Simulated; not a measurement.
## Gap series from Al(111) / 3.5 Å vacuum / Al(111)

Aim: how fast does the conductance fall with the vacuum gap, starting from Al(111) / 3.5 Å vacuum / Al(111)?

Method: plane-wave DFT, PBE, PAW files; density and current solved under bias between two reservoirs (Landauer), atoms on ideal sites.

### Step 1. Set-up

The cell holds 22 atoms: 22 Al. Its edges and angles: a = 2.862 Å, b = 2.862 Å, c = 64.242 Å, α = 90.0°, β = 90.0°, γ = 120.0°. It derives from Al. Regions: left lead, 11 atoms (11 Al); right lead, 11 atoms (11 Al). Vacuum lies along c.

### Step 2. The sweep at 3.5 Å

The density is solved on a 8×8 mesh with one point along the slab's normal, since vacuum closes the cell; the transmission takes a finer 18×18 mesh, because tunnelling weighs small parts of the zone. The current is taken at 300 K, and the energy step of 0.036 eV resolves that Fermi function; the density is filled with the wider smearing of 0.1 eV, which the coarser mesh needs. The outer part of each lead acts as a reservoir.

Input file input.yaml:

```yaml
crystal:
  lattice:
    - [2.862347037, 0.0, 0.0]
    - [-1.4311735185, 2.4788652485, 0.0]
    - [0.0, 0.0, 64.2419313834]
  atoms:
    - { symbol: Al, position: [0.0, 0.0, 0.1089631001] }
    - { symbol: Al, position: [0.3333333333, 0.6666666667, 0.1453427126] }
    - { symbol: Al, position: [0.6666666667, 0.3333333333, 0.1817223251] }
    - { symbol: Al, position: [0.0, 0.0, 0.2181019376] }
    - { symbol: Al, position: [0.3333333333, 0.6666666667, 0.2544815501] }
    - { symbol: Al, position: [0.6666666667, 0.3333333333, 0.2908611625] }
    - { symbol: Al, position: [0.0, 0.0, 0.327240775] }
    - { symbol: Al, position: [0.3333333333, 0.6666666667, 0.3636203875] }
    - { symbol: Al, position: [0.6666666667, 0.3333333333, 0.4] }
    - { symbol: Al, position: [0.0, 0.0, 0.4363796125] }
    - { symbol: Al, position: [0.3333333333, 0.6666666667, 0.472759225] }
    - { symbol: Al, position: [0.0, 0.0, 0.527240775] }
    - { symbol: Al, position: [0.3333333333, 0.6666666667, 0.5636203875] }
    - { symbol: Al, position: [0.6666666667, 0.3333333333, 0.6] }
    - { symbol: Al, position: [0.0, 0.0, 0.6363796125] }
    - { symbol: Al, position: [0.3333333333, 0.6666666667, 0.672759225] }
    - { symbol: Al, position: [0.6666666667, 0.3333333333, 0.7091388375] }
    - { symbol: Al, position: [0.0, 0.0, 0.7455184499] }
    - { symbol: Al, position: [0.3333333333, 0.6666666667, 0.7818980624] }
    - { symbol: Al, position: [0.6666666667, 0.3333333333, 0.8182776749] }
    - { symbol: Al, position: [0.0, 0.0, 0.8546572874] }
    - { symbol: Al, position: [0.3333333333, 0.6666666667, 0.8910368999] }
kpoints:
  mp_grid: { grid: [8, 8, 1] }
hamiltonian:
  xc: pbe
scf:
  occupations: { method: fermi_dirac, width: 0.1 }
  max_iter: 80
output:
  current_voltage:
    leads: [[4, 5], [15, 16]]
    bias: [0.25, 0.5, 1.0]
    kmesh: [18, 18]
    de: 0.036
    electrode_ends: [10, 11]
  write_potential: true
  write_density: true
  volumetric_format: npy
  elf: true
```

On the command line:

```sh
> dft run input.yaml --threads 8 --pin off --max-ram 14336MiB --backend cpu --events-out ev --progress --plain --runs-dir out
```

Numbers of over 12 decimals in the logs are rounded to 6 here.

Log:

```text
Engine: dft, x86_64-unknown-linux-gnu
Pseudopotentials: kind: paw
Pseudopotential: Al, paw, valence charge 3, recommended cutoff 420 eV (normal), Al.paw
Functional definition: PBE
  parameter kappa = 0.804
  parameter beta = 0.066725
  exchange = pbe_x(kappa = kappa, mu = beta*pi^2/3)
  correlation = pbe_c(beta = beta)
Crystal: 22 atoms, lattice volume = 455.820 Å³
Basis set: ecut = 420 eV, 8939 PW (Γ)
Bands: 55, of which v1, the nominal top of the filled ones, is band 33 counted from 1 (32 counted from 0)
Symmetry: 12 space group operations
Space group: P-3m1 (ITA 164), of the structure as read, at distance tolerance 7.7e-5 Å
k-points: 10 of 64
Non-local potential: Al, projectors of the file, l = 0: 2, l = 1: 2, l = 2: 1
PAW form: soft (Blöchl's): semilocal exchange-correlation on the pseudo side does not see the compensation charge
PAW one-centre angular grid: Al, 110 points (default); XC on 64 Gauss nodes
Initial density: superposition of atomic densities (neutral atoms: chi_scale 0, normalization atom), corrected by the library's trained network
Initial wavefunctions: pseudopotential atomic-orbital guess
Functional: x = pbe(κ = 0.804, μ = 0.219515), c = pbe(β = 0.066725)
SCF iter   1: F=—  HF=-11823.924905 eV  |F-HF|=—  |Δ(HF+E_count)|=         —  Δρ=1.70e-3  dr2=5.71e-1  ethr=1.77e-3  ⟨swp⟩=12.8  Hψ=3768  notcnv=0  defer=15
preconditioner: auto → LDOS  [metal: Δε(μ)=0.063 eV  Ē_g=7.084 eV  σ=0.100 eV  W_gap=0.15  n_scr=40 (ndim 8)  ℏωp=14.1 eV  f_vac=0.150  D(μ)=9.11/eV (n_scr^D=38)  β→1.0]
SCF iter   2: F=—  HF=-11823.911006 eV  |F-HF|=—  |Δ(HF+E_count)|=   1.39e-2  Δρ=6.04e-4  dr2=4.93e-3  ethr=8.65e-4  ⟨swp⟩=2.0  Hψ=672  notcnv=0  defer=33
SCF iter   3: F=—  HF=-11823.911057 eV  |F-HF|=—  |Δ(HF+E_count)|=   5.04e-5  Δρ=1.45e-4  dr2=5.49e-4  ethr=7.48e-6  ⟨swp⟩=2.4  Hψ=895  notcnv=0  defer=33
SCF iter   4: F=—  HF=-11823.911035 eV  |F-HF|=—  |Δ(HF+E_count)|=   2.17e-5  Δρ=3.04e-5  dr2=2.19e-5  ethr=8.32e-7  ⟨swp⟩=2.1  Hψ=787  notcnv=0  defer=33
SCF iter   5: F=—  HF=-11823.911078 eV  |F-HF|=—  |Δ(HF+E_count)|=   4.29e-5  Δρ=1.01e-5  dr2=1.34e-6  ethr=3.32e-8  ⟨swp⟩=2.6  Hψ=900  notcnv=0  defer=31
SCF iter   6: F=-11823.911078 eV  HF=-11823.911078 eV  |F-HF|=4.52e-8  |Δ(HF+E_count)|=   1.23e-7  Δρ=2.40e-6  dr2=8.29e-8  ethr=1.52e-10  ⟨swp⟩=26.9  Hψ=3665  notcnv=0
SCF 1 converged in 6 iterations: F = -11823.911078 eV  dr2 = 8.29e-8
  greatest PAW one-centre occupation: 0.463 electrons in one spin orbital (limit 2), on the Al atom at site 21 (counted from 0), in its partial waves of l = 0
bias +0 V, iteration  1: dr2 2.08e-1 eV, mean Fermi level 5.4925 eV
bias +0 V, iteration  2: dr2 6.23e-4 eV, mean Fermi level 5.4907 eV
bias +0 V, iteration  3: dr2 5.34e-5 eV, mean Fermi level 5.4903 eV
bias +0 V, iteration  4: dr2 2.27e-6 eV, mean Fermi level 5.4903 eV
bias +0 V, iteration  5: dr2 2.33e-7 eV, mean Fermi level 5.4902 eV
bias +0 V, iteration  6: dr2 5.66e-9 eV, mean Fermi level 5.4902 eV
bias +0.25 V, iteration  1: dr2 1.39e1 eV, mean Fermi level 5.4927 eV
bias +0.25 V, iteration  2: dr2 6.02e-1 eV, mean Fermi level 5.4921 eV
bias +0.25 V, iteration  3: dr2 1.98e-3 eV, mean Fermi level 5.4914 eV
bias +0.25 V, iteration  4: dr2 4.42e-6 eV, mean Fermi level 5.4918 eV
bias +0.25 V, iteration  5: dr2 6.08e-6 eV, mean Fermi level 5.4918 eV
bias +0.25 V, iteration  6: dr2 1.66e-6 eV, mean Fermi level 5.4918 eV
bias +0.25 V, iteration  7: dr2 1.78e-7 eV, mean Fermi level 5.4918 eV
bias +0.25 V, iteration  8: dr2 4.13e-9 eV, mean Fermi level 5.4918 eV
bias +0.5 V, iteration  1: dr2 4.55e-3 eV, mean Fermi level 5.4936 eV
bias +0.5 V, iteration  2: dr2 2.48e-4 eV, mean Fermi level 5.4937 eV
bias +0.5 V, iteration  3: dr2 5.36e-6 eV, mean Fermi level 5.4936 eV
bias +0.5 V, iteration  4: dr2 3.43e-7 eV, mean Fermi level 5.4937 eV
bias +0.5 V, iteration  5: dr2 6.54e-8 eV, mean Fermi level 5.4937 eV
bias +1 V, iteration  1: dr2 1.47e-1 eV, mean Fermi level 5.5010 eV
bias +1 V, iteration  2: dr2 8.32e-3 eV, mean Fermi level 5.4978 eV
bias +1 V, iteration  3: dr2 9.87e-5 eV, mean Fermi level 5.4965 eV
bias +1 V, iteration  4: dr2 5.09e-6 eV, mean Fermi level 5.4963 eV
bias +1 V, iteration  5: dr2 5.12e-7 eV, mean Fermi level 5.4963 eV
bias +1 V, iteration  6: dr2 7.19e-8 eV, mean Fermi level 5.4963 eV
transmission: 103 of 999 steps passed
transmission: 211 of 999 steps passed
[...]
transmission: 999 of 999 steps passed
WARN: The output density's exchange-correlation potential varies sharply where the density is thin. Do not read a vacuum level from v_tot or v_xc, or from such a field of the output density. On a cell that repeats whose density bears no net charge and no dipole along the vacuum's axis use v_es (v_loc + v_h of the components); under efield.dipole_correction with no amplitude use v_es + v_field, which holds any externa [...]
SCF converged after 6 iterations
Free energy (F): -11823.911078 eV
Harris-Foulkes:  -11823.911078 eV  (|F-HF|=4.52e-8)
Internal energy: -11823.614625 eV  (E = F + TS)
E sigma→0 (E₀):  -11823.762851 eV
Entropy (-TS):   -0.296453 eV (-13.475 meV/atom)
Fermi energy:    5.480667 eV
--- Per-component energies (eV) ---
  E_band       = 80.836212
  E_kinetic    = 492.380145
  E_local      = -17668.345568  (includes V_loc(G=0)·N_el)
  E_nonlocal   = 227.321688
  E_hartree    = 8870.185418
  E_xc         = -869.416946
  E_vxc        = -630.791184  (∫ρ·V_xc dr)
  E_paw        = -10280.901352  (= ΣΔE_a)
  E_vpaw       = -80.115322  (= ΣTr[D̂ρ^β])
  E_aug_tail   = -0.000049  (compensation charges beyond the density's cutoff)
  E_ewald      = 7405.162039
  E_smearing   = -0.296453  (= −TS)
  E_closure    = 0.000000  (closes the sum)
  Σ components = -11823.911078   (vs F -11823.911078, Δ=0.00e0)
--- Band table (eV; the first three rows and the last of 10) ---
  k-point 0: bands = [... 29 lower, 5.4613, 6.3184, 6.8203, 7.6402, 8.1489, 8.7958, 9.2769, 9.5284, ... 18 higher]
  k-point 1: bands = [... 29 lower, 5.8007, 6.6534, 7.1505, 7.9651, 8.4697, 9.1256, 9.5981, 9.8610, ... 18 higher]
  k-point 2: bands = [... 29 lower, 6.6439, 7.1967, 7.3948, 7.6535, 7.7952, 7.9960, 8.0058, 8.1139, ... 18 higher]
  k-point 9: bands = [... 29 lower, 4.2704, 4.3412, 4.4085, 4.4272, 4.4546, 4.6511, 4.6558, 4.8386, ... 18 higher]
--- Current–voltage curve ---
  leads      : [4, 5] from 7.00 to 30.37 and [15, 16] from 33.87 to 57.24 Å, reservoirs outside 21.87 and 42.37
  electrodes : end at 30.37 and 33.87 Å
  density    : 93 bands, filled at a thermal energy of 1.000e-1 eV; current at 300 K
  bias (V)   current (A)   every other point   every other energy   edges, levels   drop (V)   electrons moved   misfit (meV)   iterations
        +0      0.0000e0            0.0000e0             0.0000e0        0.0000e0     +0.000            0.00e0           13.5   6
     +0.25     1.1770e-5           1.1545e-5            1.1771e-5       1.1311e-7     +0.129           3.14e-3           16.3   8
      +0.5     2.3353e-5           2.3086e-5            2.3363e-5       9.3438e-8     +0.261           6.31e-3           27.7   5
        +1     4.7363e-5           4.6694e-5            4.7363e-5       1.8741e-9     +0.550           1.29e-2           43.1   6
  At 0 V the conductance is 4.7414e-5 S, 6.6824e14 S/m².
```

The job ended after 86 s (8 threads of Intel Xeon Platinum 8488C (Sapphire Rapids), shared host; peak memory 2.5 GiB).

Reading the cycles: dr2 is the Hartree energy of the density residual (eV), the measure of convergence; HF is the Harris–Foulkes estimate of the energy, which meets the free energy F at convergence.

This step gave:

- free energy: -11823.9111 eV
- energy at zero smearing: -11823.7629 eV
- Fermi energy: 5.481 eV
- conductance at 0 V: 6.68e14 S/m²
- conductance at 0 V per cell: 0.6119 G₀
- current at 0.25 V: 1.18e-5 A
- voltage drop at 0.25 V: 0.1285 V
- current at 0.5 V: 2.34e-5 A
- voltage drop at 0.5 V: 0.2607 V
- current at 1 V: 4.74e-5 A
- voltage drop at 1 V: 0.5501 V
- cell area: 7.095 Å²
- I/V at the lowest positive bias, per cell: 0.6076 G₀

Cell area 7.095 Å². Table of current through one cell, I by bias:

```csv
bias (V),"current through one cell, I (μA)"
0.000,0
0.250,11.8
0.500,23.4
1.000,47.4
```

Curves for up to five of the biases; the window between the two Fermi levels is ±V/2. The transmission per spin, zone mean by energy, zero at the mean Fermi level; read off at these points:

```csv
energy (eV),0 V,0.25 V,0.5 V,1 V
-0.792,-,-,-,0.580
-0.720,-,-,-,0.569
-0.648,-,-,-,0.581
-0.540,-,-,0.619,0.580
-0.468,-,-,0.630,0.584
-0.396,-,0.621,0.607,0.610
-0.324,-,0.637,0.626,0.598
-0.252,0.617,0.611,0.612,0.617
-0.144,0.621,0.603,0.604,0.613
-0.072,0.598,0.595,0.586,0.588
0.000,0.606,0.608,0.601,0.592
0.072,0.634,0.621,0.591,0.591
0.144,0.644,0.639,0.610,0.611
0.252,0.636,0.631,0.633,0.610
0.324,-,0.655,0.643,0.631
0.396,-,0.676,0.667,0.645
0.468,-,-,0.687,0.644
0.540,-,-,0.697,0.665
0.648,-,-,-,0.675
0.720,-,-,-,0.701
0.792,-,-,-,0.719
```

Open channels of the leads at 0 V, zone mean against energy, zero at the Fermi level:

```csv
energy (eV),channels left,channels right
-0.288,1.24,1.24
-0.252,1.28,1.28
-0.216,1.28,1.28
-0.180,1.32,1.32
-0.144,1.35,1.35
-0.108,1.32,1.32
-0.072,1.32,1.32
-0.036,1.30,1.30
0.000,1.34,1.34
0.036,1.37,1.37
0.072,1.37,1.37
0.108,1.37,1.37
0.144,1.37,1.37
0.180,1.30,1.30
0.216,1.37,1.37
0.252,1.37,1.37
0.288,1.43,1.43
```

The Hartree potential energy less that at 0 V, planar mean by z:

```csv
z (Å),0.25 V (eV),0.5 V (eV),1 V (eV)
2,0.0352,0.0715,0.175
4,0.0808,0.163,0.364
6,0.120,0.235,0.485
8,0.124,0.245,0.495
10,0.120,0.237,0.478
12,0.116,0.228,0.459
14,0.108,0.210,0.422
16,0.0972,0.191,0.383
18,0.0859,0.172,0.348
20,0.0767,0.152,0.300
22,0.0692,0.143,0.294
24,0.0681,0.142,0.295
26,0.0623,0.128,0.260
28,0.0576,0.118,0.238
30,0.0625,0.125,0.246
32,0.0109,0.0206,0.0326
34,-0.0576,-0.115,-0.246
36,-0.0470,-0.0923,-0.200
38,-0.0523,-0.102,-0.217
40,-0.0573,-0.113,-0.248
42,-0.0581,-0.115,-0.251
44,-0.0717,-0.145,-0.306
46,-0.0748,-0.149,-0.310
48,-0.0927,-0.184,-0.385
50,-0.105,-0.209,-0.428
52,-0.114,-0.227,-0.463
54,-0.119,-0.240,-0.489
56,-0.123,-0.243,-0.490
58,-0.124,-0.248,-0.505
60,-0.104,-0.212,-0.420
62,-0.0614,-0.125,-0.236
64,-0.0158,-0.0321,-0.0421
```

Electrostatic potential energy in the ca plane at fractional y = 0.667, with atoms of Al within 0.2 Å of it. With pseudopotentials it is smooth inside the atoms' cores, unlike the true potential.

Ten even steps from '0' (-11 eV) to '9' (10 eV), each cell a mean:
```
57752136887677874113676312578766789999999999
57752136887677874113676212578777789999999999
67764357764235776435787534677522478999999999
78877677730001677667888767775000047999999999
89988888611430478888898888872044027899999999
89988888611530478888898888872044027899999999
88887778730001577777888777774000047999999999
67764457763125776445787545677421478999999999
```
Columns run along c (16.0 Å, from fractional 0.72 to 0.97 of the cell; values clipped at the 3rd and 97th percentile), rows up along a (2.9 Å). Atoms in or near the plane, at fractional coordinates: Al at (0.78, 0.33), Al at (0.89, 0.33).

ELF in the ca plane at fractional y = 0.667, with atoms of Al within 0.2 Å of it. It is the smooth field of the valence electrons, not physical close to the nuclei.

Ten even steps from '0' (0.00) to '9' (0.73), each cell a mean:
```
88887776667887667778888876766789986310000000
88887676667887667678888866766789986310000000
76678887777777778887767788777779997420000000
64467887874226878876545788887523698631000000
43346788861213888875334678887223289631000000
43346788861213888875334578887233289631000000
54457888873125888876445688888412698631000000
76678887777777778887667788877778997420000000
```
Columns run along c (16.0 Å, from fractional 0.72 to 0.97 of the cell), rows up along a (2.9 Å). Atoms in or near the plane, at fractional coordinates: Al at (0.78, 0.33), Al at (0.89, 0.33).

Valence density in the ca plane at fractional y = 0.667, with atoms of Al within 0.2 Å of it. It is the smooth field of the valence electrons, not physical close to the nuclei.

Values in e/Å³, 5 rows by 16 columns, each cell a mean:
```
0.20 0.21 0.19 0.18 0.20 0.17 0.20 0.21 0.21 0.19 0.17 0.19 0.07 0.01 0.00 0.00
0.18 0.20 0.20 0.19 0.20 0.18 0.21 0.19 0.20 0.20 0.19 0.20 0.08 0.01 0.00 0.00
0.14 0.17 0.19 0.18 0.12 0.20 0.19 0.14 0.17 0.20 0.18 0.11 0.09 0.01 0.00 0.00
0.13 0.16 0.19 0.17 0.10 0.20 0.19 0.13 0.16 0.19 0.17 0.09 0.10 0.01 0.00 0.00
0.17 0.19 0.20 0.19 0.19 0.19 0.21 0.17 0.19 0.20 0.19 0.18 0.09 0.01 0.00 0.00
```
Columns run along c (16.0 Å, from fractional 0.72 to 0.97 of the cell), rows up along a (2.9 Å). Atoms in or near the plane, at fractional coordinates: Al at (0.78, 0.33), Al at (0.89, 0.33).

I/V at 0.25 V is 0.6076 G0 per cell.

By hand: at 1 V the transmission averages 0.611 per spin between −V/2 and V/2, so I ≈ G0 T V = 7.748×10⁻⁵ S × 0.611 × 1 V = 4.7e-5 A, against 4.7e-5 A from the program's sum.

### Step 3. The sweep at 4.5 Å, gap 4.5 A, plane to plane

The gap changes to 4.5 Å.

The cell differs from the one that the last finished run ended in (c 64.242 → 65.242 Å).

Input file input.yaml:

```yaml
crystal:
  lattice:
    - [2.862347037, 0.0, 0.0]
    - [-1.4311735185, 2.4788652485, 0.0]
    - [0.0, 0.0, 65.2419313834]
  atoms:
    - { symbol: Al, position: [0.0, 0.0, 0.107292961] }
    - { symbol: Al, position: [0.3333333333, 0.6666666667, 0.1431149626] }
    - { symbol: Al, position: [0.6666666667, 0.3333333333, 0.1789369642] }
    - { symbol: Al, position: [0.0, 0.0, 0.2147589658] }
    - { symbol: Al, position: [0.3333333333, 0.6666666667, 0.2505809673] }
    - { symbol: Al, position: [0.6666666667, 0.3333333333, 0.2864029689] }
    - { symbol: Al, position: [0.0, 0.0, 0.3222249705] }
    - { symbol: Al, position: [0.3333333333, 0.6666666667, 0.3580469721] }
    - { symbol: Al, position: [0.6666666667, 0.3333333333, 0.3938689737] }
    - { symbol: Al, position: [0.0, 0.0, 0.4296909752] }
    - { symbol: Al, position: [0.3333333333, 0.6666666667, 0.4655129768] }
    - { symbol: Al, position: [0.0, 0.0, 0.5344870232] }
    - { symbol: Al, position: [0.3333333333, 0.6666666667, 0.5703090248] }
    - { symbol: Al, position: [0.6666666667, 0.3333333333, 0.6061310263] }
    - { symbol: Al, position: [0.0, 0.0, 0.6419530279] }
    - { symbol: Al, position: [0.3333333333, 0.6666666667, 0.6777750295] }
    - { symbol: Al, position: [0.6666666667, 0.3333333333, 0.7135970311] }
    - { symbol: Al, position: [0.0, 0.0, 0.7494190327] }
    - { symbol: Al, position: [0.3333333333, 0.6666666667, 0.7852410342] }
    - { symbol: Al, position: [0.6666666667, 0.3333333333, 0.8210630358] }
    - { symbol: Al, position: [0.0, 0.0, 0.8568850374] }
    - { symbol: Al, position: [0.3333333333, 0.6666666667, 0.892707039] }
kpoints:
  mp_grid: { grid: [8, 8, 1] }
hamiltonian:
  xc: pbe
scf:
  occupations: { method: fermi_dirac, width: 0.1 }
  max_iter: 80
output:
  current_voltage:
    leads: [[4, 5], [15, 16]]
    bias: [0.25, 0.5, 1.0]
    kmesh: [18, 18]
    de: 0.036
    electrode_ends: [10, 11]
  write_potential: true
  write_density: true
  volumetric_format: npy
```

Log:

```text
[...]
Crystal: 22 atoms, lattice volume = 462.916 Å³
Basis set: ecut = 420 eV, 9075 PW (Γ)
Bands: 55, of which v1, the nominal top of the filled ones, is band 33 counted from 1 (32 counted from 0)
Symmetry: 12 space group operations
[...]
k-points: 10 of 64
[...]
density    : 94 bands, filled at a thermal energy of 1.000e-1 eV; current at 300 K
[...]
+0.25     3.1644e-6           3.0634e-6            3.1646e-6      6.3098e-11     +0.219           4.52e-3           12.6   8
      +0.5     6.4595e-6           6.2614e-6            6.4617e-6      2.7314e-10     +0.441           9.05e-3           14.5   5
        +1     1.3251e-5           1.3138e-5            1.3255e-5      5.1978e-10     +0.893           1.82e-2           16.3   6
  At 0 V the conductance is 1.2743e-5 S, 1.7959e14 S/m².
[key lines of the parts left out:]
SCF converged after 7 iterations
Free energy (F): -11823.707534 eV
Fermi energy:    5.327276 eV
```

Elapsed: 84 s, on 8 threads; peak memory 2.5 GiB.

Numbers from this step:

| Quantity | Value |
| --- | --- |
| free energy | -11823.7075 eV |
| energy at zero smearing | -11823.5562 eV |
| Fermi energy | 5.327 eV |
| conductance at 0 V | 1.80e14 S/m² |
| conductance at 0 V per cell | 0.1645 G₀ |
| current at 0.25 V | 3.16e-6 A |
| voltage drop at 0.25 V | 0.2194 V |
| current at 0.5 V | 6.46e-6 A |
| voltage drop at 0.5 V | 0.4409 V |
| current at 1 V | 1.33e-5 A |
| voltage drop at 1 V | 0.8927 V |
| I/V at the lowest positive bias, per cell | 0.1634 G₀ |

Cell area 7.095 Å². The current through one cell, I by bias:

```csv
bias (V),"current through one cell, I (μA)"
0.000,0
0.250,3.16
0.500,6.46
1.000,13.3
```

I/V at 0.25 V is 0.1634 G0 per cell, against 0.6076 at 3.5 Å.

[end of part 1 of 2]

[Logs are printed without paths, hosts, clocks, repeated set-up lines and the standing remarks that a program may print on its own settings, such as how far it seeks lower states.]

[Hosts, paths, dates, database ids (printed as entryN), source tags and the programs' standing remarks are cut or masked in the printed files.]
